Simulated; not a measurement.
**A ladder of settings on Cu/Pt superlattice along [001] (72 atoms)**

Aim: see how far forces, energy and pressure of Cu/Pt superlattice along [001] (72 atoms) move when the settings change, and what each change costs. A setting counts as converged where the r.m.s. difference of forces stays under 1 % of the r.m.s. force.

Method: Kohn-Sham DFT, PBE, PAW (set soft_2), plane waves.

Most raw output is cut from this account.

**1. The structure**

The cell holds 72 atoms: 54 Cu and 18 Pt. Cell: a = 8.324 Å, b = 8.324 Å, c = 13.130 Å, α = 90.0°, β = 90.0°, γ = 90.0°. It derives from Cu and Pt. Fcc lattice with in-plane constant 3.924 Å; 3 periods of Cu and 1 of Pt along [001], 3 x 3 in-plane cells; the two parts stretched along z by 0.8705 and 1.0; minimised with a classical potential (one cell length free). Regions: Cu, 54 atoms (54 Cu); Pt, 18 atoms (18 Pt).

Before any run, some limits are plain. The host structure and its lattice constant were typed by rule, without a check against the phase diagram. Spin–orbit coupling is left out, which matters for the levels of the heavy elements.

**2. Plane-wave single point**

The first run fixes the reference, at a cutoff of 420 eV.

Input file input.yaml:

```yaml
crystal:
  lattice:
    - [8.32406, 0.0, 0.0]
    - [0.0, 8.32406, 0.0]
    - [0.0, 0.0, 13.12984]
  atoms:
    - { symbol: Cu, position: [0.0, 0.0, 0.04396] }
    - { symbol: Cu, position: [0.33333, 0.0, 0.04396] }
    - { symbol: Cu, position: [0.66667, 0.0, 0.04396] }
    - { symbol: Cu, position: [0.0, 0.33333, 0.04396] }
    - { symbol: Cu, position: [0.33333, 0.33333, 0.04396] }
    - { symbol: Cu, position: [0.66667, 0.33333, 0.04396] }
    - { symbol: Cu, position: [0.16667, 0.16667, 0.16097] }
    - { symbol: Cu, position: [0.5, 0.16667, 0.16097] }
[... 60 atom lines left out ...]
    - { symbol: Pt, position: [0.83333, 0.5, 0.91532] }
    - { symbol: Pt, position: [0.16667, 0.83333, 0.91532] }
    - { symbol: Pt, position: [0.5, 0.83333, 0.91532] }
    - { symbol: Pt, position: [0.83333, 0.83333, 0.91532] }
kpoints:
  mp_grid: { grid: [2, 2, 2] }
hamiltonian:
  xc: pbe
scf:
  occupations: { method: cold, width: 0.15 }
output:
  forces: true
  stress: true
  populations: intrinsic
  dos:
    method: { smearing: { sigma: 0.08 } }
    de: 0.1
    projected:
      site_lists:
        Cu: [0, 1, 2, 3, 4, 5, 6, 7, 8, 9, 10, 11, 12, 13, 14, 15, 16, 17, 18, 19, 20, 21, 22, 23, 24, 25, 26, 27, 28, 29, 30, 31, 32, 33, 34, 35, 36, 37, 38, 39, 40, 41, 45, 46, 47, 48, 49, 50, 51, 52, 53, 60, 61, 62]
        Pt: [42, 43, 44, 54, 55, 56, 57, 58, 59, 63, 64, 65, 66, 67, 68, 69, 70, 71]
  eigenvalues: true
  write_density: true
  write_potential: true
  volumetric_format: npy
  elf: true
```

The run is started by

```bash
dft run input.yaml --threads 4 --pin off --max-ram 8192MiB --backend cpu --events-out ev --progress --plain --runs-dir out
```

It took 4.5 min on 4 threads of Arm Neoverse V2, shared host; peak memory 5.8 GiB; 18 min of CPU time.

The program notes that it cut back its work space to fit the memory limit and positions were snapped to a detected symmetry.

Read from the output:

```
free energy                             : -583176.0723 eV
free energy per atom                    : -8099.6677 eV/atom
SCF cycles                              : 12
pressure                                : 4.023 GPa
r.m.s. force component                  : 0.1088 eV/Å
longest force                           : 0.3426 eV/Å
Fermi energy                            : 18.42 eV
levels partly filled by over 2 per cent : 30
```

The r.m.s. force component of 0.11 eV/Å and the pressure of 4.0 GPa set the scale for the differences below.

**3. Functional BLYP**

BLYP pairs Becke exchange with LYP correlation, a common choice for molecules and liquids; it tends to underbind solids.

This step: Kohn-Sham DFT, BLYP, PAW (set soft_2), plane waves.

input.yaml, the sections that differ from step 2:

```yaml
hamiltonian:
  xc: blyp
output:
  forces: true
  stress: true
  populations: true
  dos:
    method: { smearing: { sigma: 0.15 } }
    de: 0.1
    projected:
      site_lists:
        Cu: [0, 1, 2, 3, 4, 5, 6, 7, 8, 9, 10, 11, 12, 13, 14, 15, 16, 17, 18, 19, 20, 21, 22, 23, 24, 25, 26, 27, 28, 29, 30, 31, 32, 33, 34, 35, 36, 37, 38, 39, 40, 41, 45, 46, 47, 48, 49, 50, 51, 52, 53, 60, 61, 62]
        Pt: [42, 43, 44, 54, 55, 56, 57, 58, 59, 63, 64, 65, 66, 67, 68, 69, 70, 71]
  eigenvalues: true
# crystal, kpoints, scf: as in step 2
```

It took 4.6 min on 4 threads; peak memory 5.8 GiB; 18 min of CPU time.

Forces differ from the reference by 63 meV/Å r.m.s., 58 % of their size; the pressure by +10 GPa.

**4. Γ point alone**

Γ alone is the cheapest sampling; it is sound only if the cell is large enough.

This step: Kohn-Sham DFT, PBE, PAW (set soft_2), plane waves.

input.yaml: that of step 3 with these lines changed.

```diff
@@ -8,5 +8,5 @@
 kpoints:
-  mp_grid: { grid: [2, 2, 2] }
+  mp_grid: { grid: [1, 1, 1] }
 hamiltonian:
-  xc: blyp
+  xc: pbe
 scf:
@@ -18,3 +18,3 @@
   dos:
-    method: { smearing: { sigma: 0.15 } }
+    method: { smearing: { sigma: 0.1 } }
     de: 0.1
```

Run time: 37 s. Hardware: 4 threads; peak memory 2 GiB; 2.3 min of CPU time.

Forces differ from the reference by 208 meV/Å r.m.s., 192 % of their size, far over a tolerance of 1 %; the energy by +38 meV/atom and the pressure by +1.0 GPa. The setting is coarser than the default on purpose.

**5. Functional r2SCAN (500 eV)**

The meta-GGA r2SCAN uses the kinetic energy density as well as the density and its gradient. Besides, the cutoff goes from 420 to 500 eV.

This step: Kohn-Sham DFT, r2SCAN, PAW (set soft_2), plane waves.

input.yaml: that of step 4 with these lines changed.

```diff
@@ -8,5 +8,5 @@
 kpoints:
-  mp_grid: { grid: [1, 1, 1] }
+  mp_grid: { grid: [2, 2, 2] }
 hamiltonian:
-  xc: pbe
+  xc: r2scan
 scf:
@@ -18,3 +18,3 @@
   dos:
-    method: { smearing: { sigma: 0.1 } }
+    method: { smearing: { sigma: 0.15 } }
     de: 0.1
```

It took 7.5 min on 4 threads; peak memory 6.7 GiB; 29 min of CPU time.

The program notes that it cut back its work space to fit the memory limit.

Forces differ from the reference by 33 meV/Å r.m.s., 30 % of their size; the pressure by -6.5 GPa. It took 7.5 min and 14 cycles; the reference's time can't be set against it, since the two runs asked for unlike analyses.

**6. Support functions medium**

The cell is solved in localised support functions. The level medium gives here a grid of 48×48×60 points and a radius of 3.61 Å.

This step: Kohn-Sham DFT, PBE, PAW (set soft_2), localised support functions (medium).

input.yaml, the sections that differ from step 5:

```yaml
hamiltonian:
  xc: pbe
scf:
  occupations: { method: cold, width: 0.15 }
  eigensolver: { kind: { support_functions: { accuracy: medium } } }
  max_iter: 150
output:
  forces: true
  stress: true
# crystal, kpoints: as in step 5
```

Elapsed: 5.9 min, on 4 threads; peak memory 3.8 GiB.

The program notes that the band table was not solved further than the SCF left it and it switched symmetry off.

Keys that differ from the reference: support_functions.accuracy = "medium" and scf.max_iter = 150.

Forces differ from the reference by 1.5 meV/Å r.m.s., 1.4 % of their size, over a tolerance of 1 %; the energy by -3.2 meV/atom. The two runs also began from different starting densities, which bears on cycles and time.

**7. The ladder side by side**

Differences are against the plane-wave reference (Kohn-Sham DFT, PBE, PAW (set soft_2), plane waves), whose r.m.s. force component is 0.109 eV/Å. Energies are set beside the reference only for runs with its functional, potentials and electron count. Times are for 4 threads of Arm Neoverse V2, shared host. The reference's time includes the DOS, ELF and grids, which some other runs skip.

```csv
run,"Δ force, r.m.s. (meV/Å)",share of r.m.s. force (%),Δ energy (meV/atom),Δ pressure (GPa),cycles,time,host memory (GiB)
reference,-,-,-,-,12,4.5 min,5.8
functional BLYP,63.2,58.1,-,10.1,12,4.6 min,5.8
Γ point alone,208,192,38.1,1.01,10,37 s,2.0
functional r2SCAN (500 eV),32.7,30.0,-,-6.54,14,7.5 min,6.7
support functions medium,1.47,1.35,-3.21,-0.009,15,5.9 min,3.8
```

**8. The reference in detail**

The comparisons rest on this run, so its electronic structure is set out here.

Neighbours are counted within 3.11 Å (Cu-Cu), 3.11 Å (Cu-Pt), 3.11 Å (Pt-Pt), cutoffs set anew for this text.

Length of the force by element and coordination:

```csv
element,coordination,atoms,mean length of the force (eV/Å),spread,least,most
Cu,all,54,0.170,0.124,0.0565,0.343
Cu,12,18,0.110,0,0.110,0.110
Cu,13,36,0.200,0.143,0.0565,0.343
Pt,all,18,0.0971,0,0.0971,0.0971
```

Intrinsic-atomic-orbital charges by element and coordination:

```csv
element,coordination,atoms,mean charge (e),spread,least,most
Cu,all,54,0.0946,0.0623,0.0219,0.174
Cu,12,18,0.0879,0,0.0879,0.0879
Cu,13,36,0.098,0.0761,0.0219,0.174
Pt,all,18,-0.284,0,-0.284,-0.284
```

By region:

```csv
region,atoms,mean length of the force (eV/Å),net charge (e)
Cu,54,0.17,5.11
Pt,18,0.097,-5.11
```

States in the cell by windows of 1 eV, zero at the Fermi level; the larger projections on atomic orbitals stand beside the total:

```csv
from (eV),to (eV),total,Cu d,Pt d,Cu s
-10,-9,0.5,0.0,0.0,0.2
-9,-8,5.4,0.0,0.0,3.4
-8,-7,7.7,0.2,0.4,5.0
-7,-6,21.5,1.6,5.6,9.7
-6,-5,43.5,7.3,24.3,8.4
-5,-4,78.1,44.0,21.6,10.3
-4,-3,177.0,139.6,30.7,3.2
-3,-2,179.4,148.1,22.9,3.6
-2,-1,189.4,162.3,22.4,2.7
-1,0,71.7,24.9,34.8,6.9
0,1,20.7,4.4,6.1,5.2
1,2,16.9,1.9,4.1,4.2
2,3,21.1,1.7,2.5,5.9
3,4,12.6,0.7,0.8,2.8
4,5,15.8,0.7,0.7,4.5
```

The curve was stored every 0.100 eV, coarse against its broadening of 0.08 eV, so these counts are rough.

The stored curve holds about 774 of the 1350 electrons; the rest, give or take the few that broadening carries across the Fermi level, lie in deeper levels below its range.

The levels nearest the highest filled one (over half full), pooled over k-points and spins:

```csv
level less the highest filled one (eV),occupation
-0.016,1.98
-0.016,1.98
0,1.88
0,1.88
0,1.88
0,1.88
0.0977,0.993
0.0977,0.993
0.0977,0.993
0.0977,0.993
0.113,0.847
0.113,0.847
```

Planar average of the electrostatic potential energy along the normal, with the Fermi level as zero, after a running mean with a triangular window 4 Å wide at its base:

```csv
height (Å),potential energy (eV)
0.0,-10.09
0.4,-9.45
0.7,-8.99
1.2,-8.40
1.5,-8.31
1.9,-8.55
2.2,-8.59
2.6,-8.35
2.9,-8.23
3.4,-8.43
3.6,-8.53
4.1,-8.36
4.5,-8.21
4.8,-8.36
5.3,-8.53
5.5,-8.43
6.0,-8.23
6.3,-8.35
6.7,-8.59
7.0,-8.55
7.4,-8.31
7.7,-8.41
8.2,-9.00
8.5,-9.45
8.9,-10.10
9.3,-10.85
9.6,-11.35
10.1,-11.71
10.4,-11.69
10.8,-11.53
11.1,-11.50
11.5,-11.64
11.8,-11.72
12.3,-11.52
12.5,-11.11
13.0,-10.32
```

ELF in the ca plane at fractional y = 0.000, with atoms of Cu and Pt within 0.2 Å of it. It is the smooth field of the valence electrons, not physical close to the nuclei.

Values, 12 rows by 16 columns, each cell a mean:
```
0.36 0.26 0.23 0.20 0.41 0.21 0.24 0.21 0.41 0.19 0.25 0.45 0.60 0.32 0.19 0.19
0.19 0.23 0.25 0.25 0.20 0.24 0.25 0.24 0.20 0.24 0.24 0.29 0.30 0.24 0.27 0.28
0.18 0.21 0.26 0.23 0.19 0.22 0.25 0.22 0.19 0.22 0.24 0.31 0.36 0.25 0.25 0.25
0.50 0.32 0.22 0.20 0.57 0.23 0.23 0.23 0.58 0.19 0.25 0.50 0.65 0.35 0.17 0.17
0.36 0.26 0.23 0.20 0.41 0.21 0.24 0.21 0.41 0.19 0.25 0.45 0.60 0.32 0.19 0.19
0.19 0.23 0.25 0.25 0.20 0.24 0.25 0.24 0.20 0.24 0.24 0.29 0.30 0.24 0.27 0.28
0.18 0.21 0.26 0.23 0.19 0.22 0.25 0.22 0.19 0.22 0.24 0.31 0.36 0.25 0.25 0.25
0.50 0.32 0.22 0.20 0.57 0.23 0.23 0.23 0.58 0.19 0.25 0.50 0.65 0.35 0.17 0.17
0.36 0.26 0.23 0.20 0.41 0.21 0.24 0.21 0.41 0.19 0.25 0.45 0.60 0.32 0.19 0.19
0.19 0.23 0.25 0.25 0.20 0.24 0.25 0.24 0.20 0.24 0.24 0.29 0.30 0.24 0.27 0.28
0.18 0.21 0.26 0.23 0.19 0.22 0.25 0.22 0.19 0.22 0.24 0.31 0.36 0.25 0.25 0.25
0.50 0.32 0.22 0.20 0.57 0.23 0.23 0.23 0.58 0.19 0.25 0.50 0.65 0.35 0.17 0.17
```
Columns run along c (13.1 Å), rows up along a (8.3 Å). Atoms in or near the plane, at fractional coordinates: Cu at (0.04, 0.00), Cu at (0.04, 0.33), Cu at (0.04, 0.67), Cu at (0.28, 0.00), Cu at (0.28, 0.33), Cu at (0.28, 0.67), Cu at (0.52, 0.00), Cu at (0.52, 0.33), Cu at (0.52, 0.67), Pt at (0.76, 0.00), Pt at (0.76, 0.33), Pt at (0.76, 0.67).

Electrostatic potential energy in the ca plane at fractional y = 0.000, with atoms of Cu and Pt within 0.2 Å of it. With pseudopotentials it is smooth inside the atoms' cores, unlike the true potential.

Ten even steps from '0' (-41 eV) to '9' (21 eV), each cell a mean:
```
2113899961015999951026999830003899997
6447999985458999985458999963136999999
9889999999889999998899999998789999999
9999999999999999999999999999999999999
9999999999999999999999999998789999999
7557999986458999985468999973137999999
3114899962015999951026999830003899998
2002899951014899840015999820002899997
3114899972126999962137999840004899998
7668999997568999986579999974347999999
9999999999999999999999999998889999999
9999999999999999999999999999999999999
9889999998889999998889999987678999999
5336999984347999974348999961026999998
2013899961014999851016999830003899997
2003899961014899841015999820003899997
5225999974236999973247999851015999998
8789999998789999998789999986568999999
9999999999999999999999999999999999999
9999999999999999999999999999899999999
8668999997678999987679999985458999999
4225899973126999962137999840005899998
2002899951014899840015999820002899997
```
Columns run along c (13.1 Å; values clipped at the 3rd and 97th percentile), rows up along a (8.3 Å). Atoms in or near the plane, at fractional coordinates: Cu at (0.04, 0.00), Cu at (0.04, 0.33), Cu at (0.04, 0.67), Cu at (0.28, 0.00), Cu at (0.28, 0.33), Cu at (0.28, 0.67), Cu at (0.52, 0.00), Cu at (0.52, 0.33), Cu at (0.52, 0.67), Pt at (0.76, 0.00), Pt at (0.76, 0.33), Pt at (0.76, 0.67).

Mean intrinsic-atomic-orbital charges: Cu +0.09, Pt -0.28 e. Among metals such projection charges depend strongly on the orbitals used and are no measure of ionicity. By these charges the region 'Cu' has given 5.1 e to 'Pt'; where the regions aren't neutral units, this includes their ionic charge. Within 0.4 eV of the Fermi level the largest share is Pt d (57 % of the projected weight).

**9. Structure statistics**

These statistics describe the geometry on which the runs were made.

Density 12.7 g/cm³, 12.64 Å³ an atom.

Pair distribution functions g(r), in bins of 0.2 Å:

```csv
r (Å),total,Cu-Cu,Cu-Pt,Pt-Pt
2.40,1.64,2.92,0.00,0.00
2.60,3.88,4.21,4.04,0.00
2.80,3.24,3.48,0.00,20.55
3.00,0.27,0.47,0.00,0.00
3.20,0.50,0.46,0.65,0.00
3.40,0.00,0.00,0.00,0.00
3.60,0.00,0.00,0.00,0.00
3.80,0.18,0.00,0.48,0.00
4.00,1.30,1.74,0.00,5.20
4.20,1.71,2.05,1.47,0.00
4.40,0.00,0.00,0.00,0.00
4.60,2.79,4.12,1.25,0.00
4.80,1.33,0.00,2.40,6.90
5.00,1.79,2.48,1.04,0.00
5.20,0.38,0.00,1.00,0.00
5.40,0.35,0.00,0.93,0.00
5.60,0.98,0.88,0.86,2.63
5.80,0.15,0.27,0.00,0.00
6.00,0.68,1.21,0.00,0.00
6.20,1.50,1.50,0.71,6.25
6.40,2.02,2.19,2.10,0.00
6.60,0.23,0.00,0.60,0.00
6.80,0.71,0.39,1.30,0.00
7.00,1.73,1.96,1.66,0.00
7.20,1.73,1.71,2.04,0.00
7.40,0.92,0.65,0.98,2.96
7.60,0.44,0.47,0.47,0.00
7.80,0.66,0.44,0.87,1.31
```

Neighbours by pair of elements; one cutoff, the widest of the pairs' first minima of g(r), serves all pairs of this metal (cutoffs were set anew for this text, so counts can differ from the run's own analysis):

```csv
pair A-B,cutoff (Å),bonds,mean length (Å),spread (Å),shortest (Å),B about A,A about B
Cu-Cu,3.11,306,2.63,0.173,2.49,11.3,11.3
Cu-Pt,3.11,72,2.59,0,2.59,1.33,4
Pt-Pt,3.11,72,2.79,0.018,2.77,8,8
```

How many atoms have how many bonded neighbours:

```csv
element,mean,12,13
Cu,12.7,18,36
Pt,12,18,0
```

First main peaks of g(r), for some of the pairs, lie near 2.50 Å (Cu-Cu), 2.58 Å (Cu-Pt) and 2.80 Å (Pt-Pt). By these cutoffs 67 % of Cu atoms have 13 and all Pt atoms have 12 bonded neighbours.

A closer look about Cu1, which bears the longest force: 14 atoms, nearest first, numbered in the order of the input, with positions taken from that point.

```csv
atom,x,y,z,distance (Å),bonds,intrinsic-atomic-orbital charge (e),Fx,Fy,Fz (eV/Å)
Cu1,0.00,0.00,0.00,0.00,13,0.17,0.000,0.000,0.343
Cu30,-1.39,-1.39,1.54,2.49,12,0.09,0.000,0.000,0.110
Cu9,-1.39,1.39,1.54,2.49,12,0.09,0.000,0.000,0.110
Cu28,1.39,-1.39,1.54,2.49,12,0.09,0.000,0.000,0.110
Cu7,1.39,1.39,1.54,2.49,12,0.09,0.000,0.000,0.110
Pt72,-1.39,-1.39,-1.69,2.59,12,-0.28,0.000,0.000,-0.097
Pt58,1.39,1.39,-1.69,2.59,12,-0.28,0.000,0.000,-0.097
Pt60,-1.39,1.39,-1.69,2.59,12,-0.28,0.000,0.000,-0.097
Pt70,1.39,-1.39,-1.69,2.59,12,-0.28,0.000,0.000,-0.097
Cu2,2.77,0.00,0.00,2.77,13,0.17,0.000,0.000,0.343
Cu4,0.00,2.77,0.00,2.77,13,0.17,0.000,0.000,0.343
Cu3,-2.77,0.00,0.00,2.77,13,0.17,0.000,0.000,0.343
Cu13,0.00,-2.77,0.00,2.77,13,0.17,0.000,0.000,0.343
Cu10,0.00,0.00,3.09,3.09,13,0.02,0.000,0.000,0.057
```

The column of bonds counts only the pairs Cu-Cu within 3.11 Å, Cu-Pt within 3.11 Å, Pt-Pt within 3.11 Å; other neighbours, such as metal atoms beside each other in a compound, aren't counted, and periodic images can show an atom twice.

**10. Results**

```json
{
 "free energy per atom": "-8099.6677 eV/atom",
 "density": "12.67 g/cm³",
 "pressure": "4.023 GPa",
 "r.m.s. force component": "0.1088 eV/Å",
 "wall time of the 5 DFT runs": "23 min"
}
```

**Reading.** No finished run tests a higher cutoff or a denser k-mesh on its own, so convergence there is open, and in a cell without a clear gap sampling can be the largest error. Of the numerical variants, support functions medium (1.4 %) and Γ point alone (192 %) lie over 1 %. Among the changes of functional, dispersion, potentials or spin set against this reference, functional BLYP moves the forces most, by 63 meV/Å r.m.s. (58 %). At 72 atoms the run with support functions medium takes roughly 1.3 times the time of plane waves (whose run also made extra analyses, so the like-for-like ratio is larger), in 15 SCF cycles against 12. Differences between support functions and plane waves include what basis error the plane-wave run still has.

30 levels are partly filled, by over 2 % (on the run's k-points), as in a metal. With the cutoffs above, 67 % of Cu atoms have 13 and all Pt atoms have 12 bonded neighbours.

**Limits.** The geometry was minimised with a classical potential and isn't relaxed at this level: its force components are 0.11 eV/Å r.m.s. The pressure of 4.0 GPa means that a free cell would grow at this level.

[Logs are printed without paths, hosts, clocks, repeated set-up lines and the standing remarks that a program may print on its own settings, such as how far it seeks lower states.]

[Hosts, paths, dates, database ids (printed as entryN), source tags and the programs' standing remarks are cut or masked in the printed files.]
